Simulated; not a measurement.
# Calculated records

**Random fluorite-type alloy of CaF2 and CdF2 (96 atoms): cost and accuracy of settings**

The cell holds 96 atoms: 28 Ca, 64 F and 4 Cd. Its edges and angles: a = 10.908 Å, b = 10.908 Å, c = 10.908 Å, α = 90.0°, β = 90.0°, γ = 90.0°. It derives from CaF2 (fluorite-type) and CdF2, repeated 2×2×2. fluorite-type CaF2, 2 x 2 x 2 conventional cells, 4 of 32 Ca sites given to Cd at random (x = 0.125), lattice by Vegard's rule (a = 5.454 A); every coordinate displaced by a Gaussian of 0.09 A.

* method: Kohn-Sham DFT, PBE, PAW (set soft_2), plane waves (and 1 further level or step)
* program: unnamed code
* settings of one run: cutoff 420 eV, 1×1×1 k-mesh, fixed occupations
* cost: 6 runs, 7.3 min in all on 4 threads of Arm Neoverse V1, shared host (the runs of this entry)
* notes: One k-point samples the zone, so gaps and level spacings can miss the band edges. Filled and empty levels are parted by 4.53 eV (at Γ alone); a semilocal functional tends to put such gaps too low. The geometry was built by rule, was displaced at random and isn’t relaxed at this level: its force components are 0.77 eV/Å r.m.s. The host structure and its lattice constant were typed by rule, without a check against the phase diagram. Only the Γ point is sampled in the main run, in a cell whose shortest periodic width is 11 Å.
* free energy per atom: -1414.5346 eV/atom
* density: 3.567 g/cm³
* pressure: 5.175 GPa
* r.m.s. force component: 0.7712 eV/Å
* spacing of highest filled and lowest empty level: 4.526 eV
* wall time of the 5 DFT runs: 7.3 min

Tightening the reference moves its forces by 0.054 % with a cutoff of 600 eV and 0.20 % with the k-mesh 2×2×2, within the tolerance. Accuracy low had no effect here: forces stay within 0.002 meV/Å and the energy within 0.002 meV/atom.

[Hosts, paths, dates, database ids (printed as entryN), source tags and the programs' standing remarks are cut or masked in the printed files.]
